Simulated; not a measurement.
# Electroresistance of Ru/BeO/Pt

Wanted: the change of resistance of Ru/BeO/Pt with the barrier's polarity. The lower electrode is Ru hcp(0001), the upper one Pt fcc(111); the barrier is BeO wurtzite(0001) (whole bilayers). In the first transport cell, after relaxation, the nearest pair of electrode and barrier is Ru–O at 2.14 Å, along the normal, at the lower face and Pt–Be at 2.40 Å, along the normal, at the upper one. All share a net of side 2.71 Å, which strains the lower electrode by -0.4 %, the upper one by -3.5 % and the barrier by +0.0 %, against typed lattice constants near PBE's. The first steps treat the bulk electrodes alone.

Program: an electronic-structure code. Level of theory: PBE DFT, plane waves, PAW files, in the first sound run; inputs show where later runs differ. Results are calculated unless marked as measured.

## 1. The structure

It takes space group P6_3/mmc (No. 194, hexagonal). The conventional cell has a = 2.710 Å, b = 2.710 Å, c = 4.301 Å, α = 90.00°, β = 90.00°, γ = 120.00°. Ru has 12 Ru at 2.66 to 2.71 Å nearest.

## 2. The strained electrode, 2 atoms, electrode Ru hcp(0001)

The electrode is held to the junction's net and relaxed along the normal; its spacing is used for the ideal lead layers.

The input, input.yaml:

```yaml
crystal:
  lattice:
    - [2.71, 0.0, 0.0]
    - [-1.355, 2.3469288443, 0.0]
    - [0.0, 0.0, 4.3010404412]
  atoms:
    - { symbol: Ru, position: [0.0, 0.0, 0.0] }
    - { symbol: Ru, position: [0.3333333333, 0.6666666667, 0.5] }
kpoints:
  mp_grid: { grid: [18, 18, 7] }
scf:
  occupations: { method: fermi_dirac, width: 0.1 }
  max_iter: 150
hamiltonian:
  xc: pbe
relax:
  f_tol: 0.01
  max_steps: 40
  cell: { fix: [a, b, angles] }
```

The run is started by

```bash
$ dft run input.yaml --threads 4 --pin off --max-ram 12288MiB --backend cpu --events-out ev --progress --plain --runs-dir out
```

Numbers of over 12 decimals in the logs are rounded to 6 here.

Output:

```text
Engine: dft, aarch64-unknown-linux-gnu
Pseudopotentials: kind: paw
Pseudopotential: Ru, paw, valence charge 16, recommended cutoff 420 eV (normal), Ru.paw
Functional definition: PBE
  parameter kappa = 0.804
  parameter beta = 0.066725
  exchange = pbe_x(kappa = kappa, mu = beta*pi^2/3)
  correlation = pbe_c(beta = beta)
Crystal: 2 atoms, lattice volume = 27.355 Å³
Basis set: ecut = 420 eV, 537 PW (Γ), exchange–correlation on 40×40×60 points (8 copies of the dense FFT grid, shifted against one another)
Bands: 20, of which v1, the nominal top of the filled ones, is band 16 counted from 1 (15 counted from 0)
Symmetry: 24 space group operations
Space group: P63/mmc (ITA 194), of the structure as read, at distance tolerance 3.0e-5 Å
k-points: 148 of 2268
Non-local potential: Ru, projectors of the file, l = 0: 3, l = 1: 2, l = 2: 2, l = 3: 1
PAW form: soft (Blöchl's): semilocal exchange-correlation on the pseudo side does not see the compensation charge
PAW one-centre angular grid: Ru, 590 points (default); XC on 64 Gauss nodes
Initial density: superposition of atomic densities (neutral atoms: chi_scale 0, normalization atom), corrected by the library's trained network
Initial wavefunctions: pseudopotential atomic-orbital guess
Functional: x = pbe(κ = 0.804, μ = 0.219515), c = pbe(β = 0.066725)
SCF iter   1: F=—  HF=-11757.397726 eV  |F-HF|=—  |Δ(HF+E_count)|=         —  Δρ=6.44e-3  dr2=2.21e-3  ethr=1.77e-3  ⟨swp⟩=5.0  Hψ=11429  notcnv=0
preconditioner: auto → none  [metal: Δε(μ)=0.046 eV  Ē_g=5.777 eV  σ=0.100 eV  W_gap=0.11  n_scr=8 (ndim 8)  ℏωp=28.4 eV  f_vac=0.000  D(μ)=1.73/eV (n_scr^D=22)  sad-step TF]
SCF iter   2: F=—  HF=-11757.400317 eV  |F-HF|=—  |Δ(HF+E_count)|=   2.59e-3  Δρ=3.80e-3  dr2=8.04e-4  ethr=6.91e-6  ⟨swp⟩=2.0  Hψ=6467  notcnv=0
SCF iter   3: F=—  HF=-11757.401412 eV  |F-HF|=—  |Δ(HF+E_count)|=   1.09e-3  Δρ=2.53e-4  dr2=2.86e-6  ethr=2.51e-6  ⟨swp⟩=2.0  Hψ=4073  notcnv=0
SCF iter   4: F=—  HF=-11757.401450 eV  |F-HF|=—  |Δ(HF+E_count)|=   3.81e-5  Δρ=1.00e-4  dr2=4.91e-7  ethr=8.93e-9  ⟨swp⟩=2.0  Hψ=5355  notcnv=0
SCF iter   5: F=—  HF=-11757.401451 eV  |F-HF|=—  |Δ(HF+E_count)|=   8.10e-7  Δρ=2.55e-5  dr2=1.29e-7  ethr=1.54e-9  ⟨swp⟩=2.0  Hψ=5343  notcnv=0
SCF iter   6: F=-11757.401451 eV  HF=-11757.401451 eV  |F-HF|=8.51e-10  |Δ(HF+E_count)|=   4.37e-8  Δρ=3.39e-6  dr2=2.13e-9  ethr=3.13e-10  ⟨swp⟩=4.0  Hψ=9577  notcnv=0
SCF 1 converged in 6 iterations: F = -11757.401451 eV  dr2 = 2.13e-9
  greatest PAW one-centre occupation: 0.998 electrons in one spin orbital (limit 2), on the Ru atom at site 1 (counted from 0), in its partial waves of l = 0
relax step   1: F+E_penalty+E_count = -11757.40145110 eV  Δ(F+E_penalty+E_count) = +0.000e0 eV  max|allowed force component| = 9.252e-18 eV/Å  Δτ_max = 0.0000 Å  P = +2.198 GPa  Ω = 27.355 Å³  fix = [a, b, alpha, beta, gamma]  reactions: a +2.896, b +2.896 GPa  (6 SCF iters, dr2 threshold 1.00e-7 eV, accepted)
Crystal: 2 atoms, lattice volume = 27.417 Å³
Initial density: handed on by an earlier stage of this run
Initial wavefunctions: those handed on with the density
iter 1 solved again at ethr=4.80e-8 eV; its pass at ethr=3.10e-3 eV (dr2=1.54e-5 eV) is discarded
SCF iter   1: F=—  HF=-11757.401420 eV  |F-HF|=—  |Δ(HF+E_count)|=         —  Δρ=2.23e-4  dr2=8.18e-6  ethr=4.80e-8  ⟨swp⟩=3.2  Hψ=15939  notcnv=0
preconditioner: auto → none  [metal: Δε(μ)=0.033 eV  Ē_g=5.759 eV  σ=0.100 eV  W_gap=0.08  n_scr=8 (ndim 8)  ℏωp=28.4 eV  f_vac=0.000  D(μ)=1.73/eV (n_scr^D=22)]
SCF iter   2: F=—  HF=-11757.401455 eV  |F-HF|=—  |Δ(HF+E_count)|=   3.47e-5  Δρ=1.01e-4  dr2=1.02e-6  ethr=2.56e-8  ⟨swp⟩=2.1  Hψ=4074  notcnv=0
iter 3 did not close the SCF: its close was put off for the readings that it lacked (scf_convergence_deferred on its scf_iter line)
SCF iter   3: F=-11757.401455 eV  HF=-11757.401455 eV  |F-HF|=8.17e-9  |Δ(HF+E_count)|=   1.59e-7  Δρ=2.34e-5  dr2=7.67e-8  ethr=3.19e-9  ⟨swp⟩=1.4  Hψ=3674  notcnv=0
iter 4 did not close the SCF: its close was put off for the readings that it lacked (scf_convergence_deferred on its scf_iter line)
SCF iter   4: F=-11757.401455 eV  HF=-11757.401455 eV  |F-HF|=2.78e-10  |Δ(HF+E_count)|=   1.01e-8  Δρ=3.12e-6  dr2=5.57e-10  ethr=2.40e-10  ⟨swp⟩=2.0  Hψ=4221  notcnv=0
iter 5 did not close the SCF: its close was put off for the readings that it lacked (scf_convergence_deferred on its scf_iter line)
SCF iter   5: F=-11757.401455 eV  HF=-11757.401455 eV  |F-HF|=3.64e-12  |Δ(HF+E_count)|=  2.66e-10  Δρ=2.50e-7  dr2=6.90e-12  ethr=1.74e-12  ⟨swp⟩=2.1  Hψ=5032  notcnv=0
SCF iter   6: F=-11757.401455 eV  HF=-11757.401455 eV  |F-HF|=0.00e0  |Δ(HF+E_count)|=    0.00e0  Δρ=4.28e-8  dr2=2.45e-13  ethr=1.00e-12  ⟨swp⟩=1.1  Hψ=6530  notcnv=0
SCF 2 converged in 6 iterations: F = -11757.401455 eV  dr2 = 2.45e-13
relax step   2: F+E_penalty+E_count = -11757.40145506 eV  Δ(F+E_penalty+E_count) = -3.952e-6 eV  max|allowed force component| = 6.708e-17 eV/Å  Δτ_max = 0.0000 Å  P = +1.457 GPa  Ω = 27.417 Å³  energy of the carried Pulay correction = -2.877e-5 eV  fix = [a, b, alpha, beta, gamma]  reactions: a +2.500, b +2.500 GPa  (6 SCF iters, dr2 threshold 2.00e-7 eV, accepted)
Crystal: 2 atoms, lattice volume = 27.390 Å³
iter 1 solved again at ethr=9.80e-9 eV; its pass at ethr=3.10e-3 eV (dr2=3.13e-6 eV) is discarded
SCF iter   1: F=—  HF=-11757.401485 eV  |F-HF|=—  |Δ(HF+E_count)|=         —  Δρ=9.77e-5  dr2=1.56e-6  ethr=9.80e-9  ⟨swp⟩=3.2  Hψ=16048  notcnv=0
preconditioner: auto → none  [metal: Δε(μ)=0.039 eV  Ē_g=5.767 eV  σ=0.100 eV  W_gap=0.10  n_scr=8 (ndim 8)  ℏωp=28.4 eV  f_vac=0.000  D(μ)=1.73/eV (n_scr^D=22)]
iter 2 did not close the SCF: its close was put off for the readings that it lacked (scf_convergence_deferred on its scf_iter line)
SCF iter   2: F=-11757.401521 eV  HF=-11757.401521 eV  |F-HF|=2.85e-8  |Δ(HF+E_count)|=   3.57e-5  Δρ=4.42e-5  dr2=1.94e-7  ethr=4.88e-9  ⟨swp⟩=2.1  Hψ=4098  notcnv=0
iter 3 did not close the SCF: its close was put off for the readings that it lacked (scf_convergence_deferred on its scf_iter line)
SCF iter   3: F=-11757.401521 eV  HF=-11757.401521 eV  |F-HF|=1.45e-9  |Δ(HF+E_count)|=   3.31e-8  Δρ=1.04e-5  dr2=1.49e-8  ethr=6.07e-10  ⟨swp⟩=1.3  Hψ=3514  notcnv=0
iter 4 did not close the SCF: its close was put off for the readings that it lacked (scf_convergence_deferred on its scf_iter line)
SCF iter   4: F=-11757.401521 eV  HF=-11757.401521 eV  |F-HF|=4.91e-11  |Δ(HF+E_count)|=   2.03e-9  Δρ=1.33e-6  dr2=1.02e-10  ethr=4.65e-11  ⟨swp⟩=2.1  Hψ=4249  notcnv=0
iter 5 did not close the SCF: its close was put off for the readings that it lacked (scf_convergence_deferred on its scf_iter line)
SCF iter   5: F=-11757.401521 eV  HF=-11757.401521 eV  |F-HF|=0.00e0  |Δ(HF+E_count)|=  4.73e-11  Δρ=1.16e-7  dr2=1.12e-12  ethr=1.00e-12  ⟨swp⟩=2.1  Hψ=3613  notcnv=0
SCF iter   6: F=-11757.401521 eV  HF=-11757.401521 eV  |F-HF|=3.64e-12  |Δ(HF+E_count)|=    0.00e0  Δρ=2.22e-8  dr2=6.09e-14  ethr=1.00e-12  ⟨swp⟩=1.0  Hψ=6512  notcnv=0
SCF 3 converged in 6 iterations: F = -11757.401521 eV  dr2 = 6.09e-14
relax step   3: F+E_penalty+E_count = -11757.40152099 eV  Δ(F+E_penalty+E_count) = -6.593e-5 eV  max|allowed force component| = 4.626e-17 eV/Å  Δτ_max = 0.0000 Å  P = +1.781 GPa  Ω = 27.390 Å³  energy of the carried Pulay correction = -1.614e-5 eV  fix = [a, b, alpha, beta, gamma]  reactions: a +2.673, b +2.673 GPa  (6 SCF iters, dr2 threshold 2.00e-7 eV, accepted)
Initial wavefunctions: pseudopotential atomic-orbital guess (no wavefunctions were taken with the density)
iter 1 solved again at ethr=1.36e-8 eV; its pass at ethr=3.10e-3 eV (dr2=4.36e-6 eV) is discarded
SCF iter   1: F=—  HF=-11757.401500 eV  |F-HF|=—  |Δ(HF+E_count)|=         —  Δρ=4.25e-6  dr2=9.34e-10  ethr=1.36e-8  ⟨swp⟩=3.0  Hψ=20813  notcnv=0
SCF iter   2: F=—  HF=-11757.401537 eV  |F-HF|=—  |Δ(HF+E_count)|=   3.65e-5  Δρ=2.55e-6  dr2=3.07e-10  ethr=2.92e-12  ⟨swp⟩=3.0  Hψ=7340  notcnv=0
SCF iter   3: F=—  HF=-11757.401537 eV  |F-HF|=—  |Δ(HF+E_count)|=  6.18e-11  Δρ=8.78e-7  dr2=3.02e-11  ethr=1.00e-12  ⟨swp⟩=2.4  Hψ=3898  notcnv=0
iter 4 did not close the SCF: its close was put off for the readings that it lacked (scf_convergence_deferred on its scf_iter line)
SCF iter   4: F=-11757.401537 eV  HF=-11757.401537 eV  |F-HF|=1.82e-12  |Δ(HF+E_count)|=  2.36e-11  Δρ=7.26e-8  dr2=7.61e-13  ethr=1.00e-12  ⟨swp⟩=1.0  Hψ=2960  notcnv=0
iter 5 did not close the SCF: its close was put off for the readings that it lacked (scf_convergence_deferred on its scf_iter line)
SCF iter   5: F=-11757.401537 eV  HF=-11757.401537 eV  |F-HF|=1.82e-12  |Δ(HF+E_count)|=    0.00e0  Δρ=2.89e-8  dr2=1.13e-13  ethr=1.00e-12  ⟨swp⟩=1.0  Hψ=2960  notcnv=0
iter 6 did not close the SCF: its close was put off for the readings that it lacked (scf_convergence_deferred on its scf_iter line)
SCF iter   6: F=-11757.401537 eV  HF=-11757.401537 eV  |F-HF|=1.82e-12  |Δ(HF+E_count)|=  1.82e-12  Δρ=5.36e-9  dr2=2.91e-15  ethr=1.00e-12  ⟨swp⟩=1.0  Hψ=2960  notcnv=0
iter 7 did not close the SCF: its close was put off for the readings that it lacked (scf_convergence_deferred on its scf_iter line)
SCF iter   7: F=-11757.401537 eV  HF=-11757.401537 eV  |F-HF|=0.00e0  |Δ(HF+E_count)|=  3.64e-12  Δρ=9.86e-10  dr2=1.01e-16  ethr=1.00e-12  ⟨swp⟩=1.0  Hψ=2960  notcnv=0
SCF iter   8: F=-11757.401537 eV  HF=-11757.401537 eV  |F-HF|=1.82e-12  |Δ(HF+E_count)|=    0.00e0  Δρ=1.70e-10  dr2=1.87e-18  ethr=1.00e-12  ⟨swp⟩=2.0  Hψ=8310  notcnv=0
SCF 4 converged in 8 iterations: F = -11757.401537 eV  dr2 = 1.87e-18
relax step   4: F+E_penalty+E_count = -11757.40153685 eV  Δ(F+E_penalty+E_count) = -1.586e-5 eV  max|allowed force component| = 5.551e-17 eV/Å  Δτ_max = 0.0000 Å  P = +1.780 GPa  Ω = 27.390 Å³  fix = [a, b, alpha, beta, gamma]  reactions: a +2.672, b +2.672 GPa  stress off target by 4.46e-3 GPa on what of the cell is left free  SCF on the basis re-selected at this cell (its energy is not comparable with the rows above)  (8 SCF iters)
basis re-selected at this cell: Δ(F+E_penalty+E_count) = -1.586e-5 eV, ΔP = -0.001 GPa vs the last step (what re-selecting the basis moved, of the pressure what is left beyond the Pulay correction that the steps carried, after the strain that the cell walked since its last selection, with what the two solves' SCF thresholds leave and, on support functions, any second-order correction that the steps lacked; it is no m [...]
SCF converged after 8 iterations
Free energy (F): -11757.401537 eV
Harris-Foulkes:  -11757.401537 eV  (|F-HF|=1.82e-12)
Internal energy: -11757.344706 eV  (E = F + TS)
E sigma→0 (E₀):  -11757.373122 eV
Entropy (-TS):   -0.056831 eV (-28.415 meV/atom)
Fermi energy:    23.287237 eV
--- Per-component energies (eV) ---
  E_band       = -113.147444
  E_kinetic    = 1028.130110
  E_local      = -2533.222420  (includes V_loc(G=0)·N_el)
  E_nonlocal   = 685.872066
  E_hartree    = 813.874049
  E_xc         = -381.164941
  E_vxc        = -478.551838  (∫ρ·V_xc dr)
  E_paw        = -6921.332383  (= ΣΔE_a)
  E_vpaw       = -443.123075  (= ΣTr[D̂ρ^β])
  E_aug_tail   = -0.000384  (compensation charges beyond the density's cutoff)
  E_ewald      = -4449.500803
  E_smearing   = -0.056831  (= −TS)
  E_closure    = -0.000000  (closes the sum)
  Σ components = -11757.401537   (vs F -11757.401537, Δ=0.00e0)
--- Forces (eV/Å), atoms counted from 1 ---
  atom   1  Ru     0.00000000     0.00000000    -0.00000000
  atom   2  Ru    -0.00000000    -0.00000000     0.00000000
  max |Σ_I F_I| component: 1.85e-17 eV/Å
--- Stress (GPa, compression-positive) ---
        2.671904       0.000000       0.000000
        0.000000       2.671904      -0.000000
        0.000000      -0.000000      -0.004455
  P = ⅓ Tr σ = 1.7798 GPa (17.798 kbar)
--- Band table (eV; the first three rows and the last of 148) ---
  k-point 0: bands = [... 12 lower, 20.8464, 21.3780, 21.3780, 21.9343, 21.9343, 24.4453, 24.4453, 24.5078]
  k-point 1: bands = [... 12 lower, 20.7390, 21.2522, 21.2522, 22.2225, 22.2225, 23.7866, 24.4502, 24.4502]
  k-point 2: bands = [... 12 lower, 20.4960, 20.9635, 20.9635, 22.2974, 22.8381, 22.8381, 24.3683, 24.3683]
  k-point 147: bands = [... 12 lower, 20.5794, 20.5794, 21.9904, 22.3352, 24.4893, 24.4893, 31.5636, 31.5636]
--- Relaxed structure (3 steps of the walk, 3 accepted, 1 SCFs on fresh bases) ---
  F+E_penalty+E_count = -11757.40153685 eV   max|allowed force component| = 5.551e-17 eV/Å   (the final SCF, on the basis selected at the relaxed cell)
  cell:  # Å, volume = 27.3899 Å³
    - [2.710000, 0, 0]
    - [-1.355000, 2.346929, 0]
    - [0, 0, 4.306475]
  atoms:
    - { symbol: Ru, position: [9.251858539620026e-18, -5.0885221963063406e-17, 0] }
    - { symbol: Ru, position: [0.333333, 0.666667, 0.5] }
```

The job ended after 4.1 s (4 threads of Arm Neoverse V2, shared host; peak memory 0.36 GiB).

Relaxation path:

| step | energy less that of the first step (eV) | largest force component (eV/Å) | pressure (GPa) | volume (Å³) |
| --- | --- | --- | --- | --- |
| 1 | 0.0000 | 0.0000 | 2.20 | 27.36 |
| 2 | 0.0000 | 0.0000 | 1.46 | 27.42 |
| 3 | -0.0001 | 0.0000 | 1.78 | 27.39 |
| 4* | -0.0001 | 0.0000 | 1.78 | 27.39 |

Relaxation steps marked * repeat the geometry before them on a plane-wave basis chosen anew for their cell, so energy and pressure can jump there.

The run keeps the 24 symmetry operations that it works with, so distortions that break them were not tested.

```
conventional cell, symmetrised  before  after  change
                         a (Å)   2.710  2.710  +0.0 %
                         b (Å)   2.710  2.710  +0.0 %
                         c (Å)   4.301  4.306  +0.1 %
              volume (Å³/atom)   13.68  13.69  +0.1 %
```

The relaxed structure:

```
Ru
1.0
     2.71000    0.00000    0.00000
    -1.35500    2.34693    0.00000
     0.00000    0.00000    4.30648
Ru
2
Direct
  0.00000 0.00000 0.00000
  0.33333 0.66667 0.50000
```

Numbers from this step:

- free energy: -11757.4015 eV
- Fermi energy: 23.29 eV
- pressure: 1.780 GPa

The cell grew by 0.1 % in volume.

[end of part 1 of 6]

[Logs are printed without paths, hosts, clocks, repeated set-up lines and the standing remarks that a program may print on its own settings, such as how far it seeks lower states.]

[Hosts, paths, dates, database ids (printed as entryN), source tags and the programs' standing remarks are cut or masked in the printed files.]
